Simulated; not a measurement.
# AlN (P6_3mc): the host for defect calculations, part 4 of 4

Aim: the runs on the perfect crystal AlN (P6_3mc) that a defect calculation needs first.

Plane-wave PAW DFT, LDA; single point of the host's primitive cell on a dense mesh (the session's first sound run).

So far: The structure; Primitive cell on a dense mesh; Self-consistent run; Defect free supercell relaxed from its symmetric sites.

### Step 5. Defect free supercell relaxed from displaced atoms

This step: plane-wave PAW DFT, LDA; relaxation of the defect-free supercell from random displacements, a test of the host's stability.

pristine.rattled/input.yaml, as its differences from pristine.symmetric/input.yaml of step 4:

```diff
@@ -212,6 +212,6 @@
   f_tol: 0.01
-  max_steps: 60
-  escape_saddle: false
+  max_steps: 120
+  random_displacement: { amplitude: 0.08, seed: 57 }
 checkpoint:
-  write: "../pristine.symmetric.run"
+  write: "../pristine.rattled.run"
   compress: false
```

On the command line:

```console
$ dft run input.yaml --threads 4 --pin off --max-ram 14131MiB --backend cpu --events-out ev --progress --plain --runs-dir out
```

Numbers of over 12 decimals in the logs are rounded to 6 here.

Log:

```text
[...]
Crystal: 192 atoms, lattice volume = 1960.459 Å³
Basis set: ecut = 420 eV, 38359 PW (Γ), exchange–correlation on 180×180×200 points (8 copies of the dense FFT grid, shifted against one another)
Bands: 576, of which v1, the nominal top of the filled ones, is band 384 counted from 1 (383 counted from 0)
Symmetry: 1 space group operations
k-points: 1
[...]
SCF iter   1: F=—  HF=-85411.936014 eV  |F-HF|=—  |Δ(HF+E_count)|=         —  Δρ=8.48e-3  dr2=1.61e0  ethr=1.77e-3  ⟨swp⟩=6.0  Hψ=2640  notcnv=0  defer=92
[...]
SCF iter   7: F=-85411.392391 eV  HF=-85411.392391 eV  |F-HF|=1.74e-7  |Δ(HF+E_count)|=   1.16e-6  Δρ=2.57e-6  dr2=2.08e-7  ethr=3.26e-10  ⟨swp⟩=3.0  Hψ=1285  notcnv=0
SCF 1 converged in 7 iterations: F = -85411.392391 eV  dr2 = 2.08e-7
[...]
relax step   1: F+E_penalty+E_count = -85411.39239126 eV  Δ(F+E_penalty+E_count) = +0.000e0 eV  max|allowed force component| = 4.333e0 eV/Å  Δτ_max = 0.0000 Å  (7 SCF iters, dr2 threshold 2.50e-6 eV, accepted)
[...]
relax step   2: F+E_penalty+E_count = -85420.54820123 eV  Δ(F+E_penalty+E_count) = -9.156e0 eV  max|allowed force component| = 2.139e0 eV/Å  Δτ_max = 0.0710 Å  (6 SCF iters, dr2 threshold 1.00e-4 eV, accepted)
relax step   3: F+E_penalty+E_count = -85424.68401481 eV  Δ(F+E_penalty+E_count) = -4.136e0 eV  max|allowed force component| = 4.029e-2 eV/Å  Δτ_max = 0.0729 Å  (6 SCF iters, dr2 threshold 1.00e-4 eV, accepted)
relax step   4: F+E_penalty+E_count = -85424.68401692 eV  Δ(F+E_penalty+E_count) = -2.110e-6 eV  max|allowed force component| = 4.035e-2 eV/Å  Δτ_max = 0.0000 Å  (6 SCF iters, accepted)
relax step   5: F+E_penalty+E_count = -85424.68506212 eV  Δ(F+E_penalty+E_count) = -1.045e-3 eV  max|allowed force component| = 6.995e-4 eV/Å  Δτ_max = 0.0024 Å  (6 SCF iters, dr2 threshold 1.02e-7 eV, accepted)
iter 1 solved again at ethr=1.00e-12 eV; its pass at ethr=3.10e-3 eV (dr2=4.99e-9 eV) is discarded
[...]
SCF iter   6: F=-85424.685062 eV  HF=-85424.685062 eV  |F-HF|=0.00e0  |Δ(HF+E_count)|=  5.82e-11  Δρ=1.15e-9  dr2=3.92e-14  ethr=1.00e-12  ⟨swp⟩=1.0  Hψ=971  notcnv=0
SCF 6 converged in 6 iterations: F = -85424.685062 eV  dr2 = 3.92e-14
relax step   6: F+E_penalty+E_count = -85424.68506212 eV  Δ(F+E_penalty+E_count) = -2.867e-9 eV  max|allowed force component| = 6.999e-4 eV/Å  Δτ_max = 0.0000 Å  (6 SCF iters, accepted)
SCF converged after 6 iterations
Free energy (F): -85424.685062 eV
[...]
Internal energy: -85424.685062 eV  (E = F + TS)
E sigma→0 (E₀):  -85424.685062 eV
Fermi energy:    9.322457 eV
[...]
--- Forces (eV/Å), atoms counted from 1 ---
  atom   1  Al     0.00011413     0.00009014     0.00006466
  atom   2  Al     0.00019715    -0.00032430    -0.00005292
  atom   3  N      0.00015524    -0.00015796     0.00000724
  atom   4  N      0.00027047    -0.00002940    -0.00005274
  atom   5  Al     0.00009929    -0.00015103    -0.00000250
  atom   6  Al     0.00003729    -0.00021849    -0.00020536
  atom   7  N     -0.00006284     0.00004540    -0.00022198
  atom   8  N     -0.00002613     0.00005262     0.00000692
  atom   9  Al    -0.00000309    -0.00009823    -0.00039065
  atom  10  Al     0.00010749    -0.00003318    -0.00036123
  atom  11  N     -0.00035344     0.00000884     0.00051764
  atom  12  N     -0.00017411    -0.00001498     0.00032175
  atom  13  Al    -0.00003035    -0.00004487    -0.00044485
  atom  14  Al    -0.00012852    -0.00009603    -0.00012889
  atom  15  N      0.00004441     0.00006703     0.00004805
  atom  16  N      0.00026971     0.00014988    -0.00006759
  atom  17  Al    -0.00014456    -0.00000435     0.00006521
  atom  18  Al    -0.00014626    -0.00002758    -0.00007035
  atom  19  N      0.00001637    -0.00004279    -0.00008999
  atom  20  N     -0.00018201     0.00018375    -0.00010901
  atom  21  Al     0.00018841     0.00004445    -0.00051293
  atom  22  Al     0.00013990    -0.00010946    -0.00040474
  atom  23  N     -0.00000879     0.00015141     0.00026434
  atom  24  N     -0.00006246     0.00012174     0.00036016
  atom  25  Al     0.00017093     0.00007211     0.00000127
  atom  26  Al     0.00035000    -0.00002659    -0.00002297
  atom  27  N     -0.00001759     0.00015107     0.00020738
  atom  28  N     -0.00009509     0.00009594    -0.00014679
  atom  29  Al    -0.00002274    -0.00006432    -0.00010334
  atom  30  Al    -0.00017845     0.00015703     0.00006355
  atom  31  N      0.00005418    -0.00004490    -0.00008027
  atom  32  N      0.00021702    -0.00020925    -0.00016173
  atom  33  Al    -0.00028532     0.00020366    -0.00016003
  atom  34  Al    -0.00000243     0.00013931     0.00031215
  atom  35  N     -0.00007262     0.00008603     0.00012856
  atom  36  N     -0.00011216    -0.00004172     0.00018595
  atom  37  Al    -0.00000346    -0.00007973     0.00016467
  atom  38  Al    -0.00002040     0.00045922    -0.00002816
  atom  39  N     -0.00005398    -0.00014346     0.00017086
  atom  40  N      0.00006535    -0.00006444     0.00003246
[...]
atom 181  Al     0.00018923     0.00003820     0.00024727
  atom 182  Al    -0.00017225    -0.00001373    -0.00000823
  atom 183  N      0.00017939    -0.00013056     0.00015122
  atom 184  N      0.00015770    -0.00013684     0.00006868
  atom 185  Al     0.00000851    -0.00004764    -0.00029798
  atom 186  Al    -0.00007499    -0.00000706    -0.00007676
  atom 187  N     -0.00006162     0.00001687    -0.00002138
  atom 188  N      0.00004610     0.00021319    -0.00014153
  atom 189  Al     0.00008826    -0.00000330     0.00006109
  atom 190  Al    -0.00035188    -0.00017017    -0.00009197
  atom 191  N     -0.00010101     0.00004422     0.00051656
  atom 192  N     -0.00002887    -0.00001712    -0.00006008
  max |Σ_I F_I| component: 1.68e-8 eV/Å
--- Relaxed structure (6 steps of the walk, 6 accepted, 0 SCFs on fresh bases) ---
  F+E_penalty+E_count = -85424.68506212 eV   max|allowed force component| = 6.999e-4 eV/Å
  atoms:
    - { symbol: Al, position: [0.166411, 0.082983, 0.165877] }
    - { symbol: Al, position: [0.083079, 0.166318, 0.332546] }
    - { symbol: N, position: [0.083079, 0.166319, 0.126627] }
    - { symbol: N, position: [0.166410, 0.082983, 0.293293] }
    - { symbol: Al, position: [0.166417, 0.082984, 0.499211] }
    - { symbol: Al, position: [0.083087, 0.166317, 0.665878] }
    - { symbol: N, position: [0.083083, 0.166318, 0.459961] }
    - { symbol: N, position: [0.166420, 0.082983, 0.626625] }
    - { symbol: Al, position: [0.166420, 0.082984, 0.832546] }
    - { symbol: Al, position: [0.083081, 0.166316, 0.999213] }
    - { symbol: N, position: [0.083088, 0.166316, 0.793291] }
    - { symbol: N, position: [0.166415, 0.082983, 0.959959] }
    - { symbol: Al, position: [0.166412, 0.332984, 0.165883] }
    - { symbol: Al, position: [0.083080, 0.416319, 0.332548] }
    - { symbol: N, position: [0.083079, 0.416316, 0.126627] }
    - { symbol: N, position: [0.166412, 0.332984, 0.293297] }
    - { symbol: Al, position: [0.166418, 0.332984, 0.499213] }
    - { symbol: Al, position: [0.083087, 0.416316, 0.665877] }
    - { symbol: N, position: [0.083084, 0.416319, 0.459962] }
    - { symbol: N, position: [0.166421, 0.332983, 0.626627] }
    - { symbol: Al, position: [0.166417, 0.332981, 0.832547] }
    - { symbol: Al, position: [0.083081, 0.416315, 0.999213] }
    - { symbol: N, position: [0.083085, 0.416314, 0.793291] }
    - { symbol: N, position: [0.166416, 0.332982, 0.959960] }
    - { symbol: Al, position: [0.166411, 0.582983, 0.165878] }
    - { symbol: Al, position: [0.083077, 0.666318, 0.332545] }
    - { symbol: N, position: [0.083080, 0.666316, 0.126621] }
    - { symbol: N, position: [0.166412, 0.582984, 0.293293] }
    - { symbol: Al, position: [0.166417, 0.582986, 0.499213] }
    - { symbol: Al, position: [0.083086, 0.666316, 0.665879] }
    - { symbol: N, position: [0.083081, 0.666317, 0.459961] }
    - { symbol: N, position: [0.166419, 0.582985, 0.626627] }
    - { symbol: Al, position: [0.166419, 0.582980, 0.832544] }
    - { symbol: Al, position: [0.083082, 0.666315, 0.999206] }
    - { symbol: N, position: [0.083086, 0.666315, 0.793293] }
    - { symbol: N, position: [0.166417, 0.582981, 0.959958] }
    - { symbol: Al, position: [0.166412, 0.832983, 0.165873] }
    - { symbol: Al, position: [0.083077, 0.916314, 0.332544] }
    - { symbol: N, position: [0.083079, 0.916317, 0.126623] }
    - { symbol: N, position: [0.166411, 0.832983, 0.293289] }
    - { symbol: Al, position: [0.166415, 0.832984, 0.499212] }
    - { symbol: Al, position: [0.083086, 0.916317, 0.665879] }
    - { symbol: N, position: [0.083081, 0.916315, 0.459959] }
    - { symbol: N, position: [0.166419, 0.832982, 0.626627] }
    - { symbol: Al, position: [0.166418, 0.832984, 0.832542] }
    - { symbol: Al, position: [0.083079, 0.916314, 0.999209] }
    - { symbol: N, position: [0.083086, 0.916318, 0.793293] }
    - { symbol: N, position: [0.166415, 0.832983, 0.959955] }
    - { symbol: Al, position: [0.416413, 0.082983, 0.165875] }
    - { symbol: Al, position: [0.333079, 0.166317, 0.332542] }
    - { symbol: N, position: [0.333080, 0.166318, 0.126626] }
    - { symbol: N, position: [0.416413, 0.082984, 0.293290] }
    - { symbol: Al, position: [0.416415, 0.082983, 0.499208] }
    - { symbol: Al, position: [0.333087, 0.166317, 0.665878] }
    - { symbol: N, position: [0.333083, 0.166318, 0.459957] }
    - { symbol: N, position: [0.416419, 0.082983, 0.626622] }
    - { symbol: Al, position: [0.416420, 0.082983, 0.832544] }
    - { symbol: Al, position: [0.333081, 0.166316, 0.999212] }
    - { symbol: N, position: [0.333086, 0.166316, 0.793292] }
    - { symbol: N, position: [0.416417, 0.082984, 0.959958] }
    - { symbol: Al, position: [0.416413, 0.332985, 0.165879] }
    - { symbol: Al, position: [0.333080, 0.416318, 0.332548] }
    - { symbol: N, position: [0.333078, 0.416318, 0.126630] }
    - { symbol: N, position: [0.416414, 0.332987, 0.293294] }
    - { symbol: Al, position: [0.416417, 0.332985, 0.499214] }
    - { symbol: Al, position: [0.333087, 0.416318, 0.665882] }
    - { symbol: N, position: [0.333084, 0.416319, 0.459962] }
    - { symbol: N, position: [0.416420, 0.332984, 0.626627] }
    - { symbol: Al, position: [0.416418, 0.332983, 0.832548] }
    - { symbol: Al, position: [0.333082, 0.416317, 0.999216] }
    - { symbol: N, position: [0.333085, 0.416316, 0.793294] }
    - { symbol: N, position: [0.416416, 0.332984, 0.959962] }
    - { symbol: Al, position: [0.416412, 0.582985, 0.165880] }
    - { symbol: Al, position: [0.333079, 0.666319, 0.332544] }
    - { symbol: N, position: [0.333079, 0.666316, 0.126625] }
    - { symbol: N, position: [0.416414, 0.582986, 0.293295] }
    - { symbol: Al, position: [0.416415, 0.582986, 0.499211] }
    - { symbol: Al, position: [0.333088, 0.666319, 0.665877] }
    - { symbol: N, position: [0.333082, 0.666318, 0.459958] }
    - { symbol: N, position: [0.416419, 0.582984, 0.626626] }
[...]
- { symbol: Al, position: [0.916414, 0.582985, 0.165875] }
    - { symbol: Al, position: [0.833081, 0.666319, 0.332547] }
    - { symbol: N, position: [0.833079, 0.666317, 0.126623] }
    - { symbol: N, position: [0.916413, 0.582985, 0.293291] }
    - { symbol: Al, position: [0.916416, 0.582985, 0.499217] }
    - { symbol: Al, position: [0.833085, 0.666317, 0.665882] }
    - { symbol: N, position: [0.833083, 0.666318, 0.459962] }
    - { symbol: N, position: [0.916418, 0.582984, 0.626631] }
    - { symbol: Al, position: [0.916418, 0.582981, 0.832544] }
    - { symbol: Al, position: [0.833082, 0.666316, 0.999207] }
    - { symbol: N, position: [0.833084, 0.666316, 0.793296] }
    - { symbol: N, position: [0.916414, 0.582981, 0.959958] }
    - { symbol: Al, position: [0.916411, 0.832983, 0.165874] }
    - { symbol: Al, position: [0.833081, 0.916317, 0.332544] }
    - { symbol: N, position: [0.833080, 0.916319, 0.126623] }
    - { symbol: N, position: [0.916412, 0.832984, 0.293290] }
    - { symbol: Al, position: [0.916416, 0.832983, 0.499215] }
    - { symbol: Al, position: [0.833085, 0.916316, 0.665876] }
    - { symbol: N, position: [0.833083, 0.916316, 0.459959] }
    - { symbol: N, position: [0.916418, 0.832982, 0.626629] }
    - { symbol: Al, position: [0.916418, 0.832984, 0.832543] }
    - { symbol: Al, position: [0.833083, 0.916318, 0.999208] }
    - { symbol: N, position: [0.833085, 0.916316, 0.793289] }
    - { symbol: N, position: [0.916415, 0.832983, 0.959957] }
```

It took 2.4 min on 4 threads of Arm Neoverse V1, shared host; peak memory 2.8 GiB.

Step by step:

| step | energy less that of the first step (eV) | largest force component (eV/Å) |
| --- | --- | --- |
| 1 | 0.0000 | 4.3332 |
| 2 | -9.1558 | 2.1388 |
| 3 | -13.2916 | 0.0403 |
| 4 | -13.2916 | 0.0403 |
| 5 | -13.2927 | 0.0007 |
| 6 | -13.2927 | 0.0007 |

The relaxation ends 69 meV an atom lower than the displaced start, with a largest force component of 7.0e-4 eV/Å.

### Step 6. Outcome

| Item | Value |
| --- | --- |
| supercell relaxed in its symmetry less the displaced and relaxed one | 0.000 eV |
| energy an atom at the zone centre alone less that on the dense mesh | 0.008 eV |

In words: Step 5: The energy fell by 13.293 eV from the randomly displaced start; the atoms end within 0.005 Å of the sites as typed, once the mean shift is taken out. The displaced cell ends within 0.01 eV of the symmetric one relaxed in its symmetry, so no lower structure shows in this supercell. All at zero temperature.

[Logs are printed without paths, hosts, clocks, repeated set-up lines and the standing remarks that a program may print on its own settings, such as how far it seeks lower states.]

[Hosts, paths, dates, database ids (printed as entryN), source tags and the programs' standing remarks are cut or masked in the printed files.]

[Runs of the host that timed out are not shown.]

[For some hosts the program warned that the k-mesh of the response run may be too coarse for force constants and the static dielectric constant; such warnings are not always shown.]
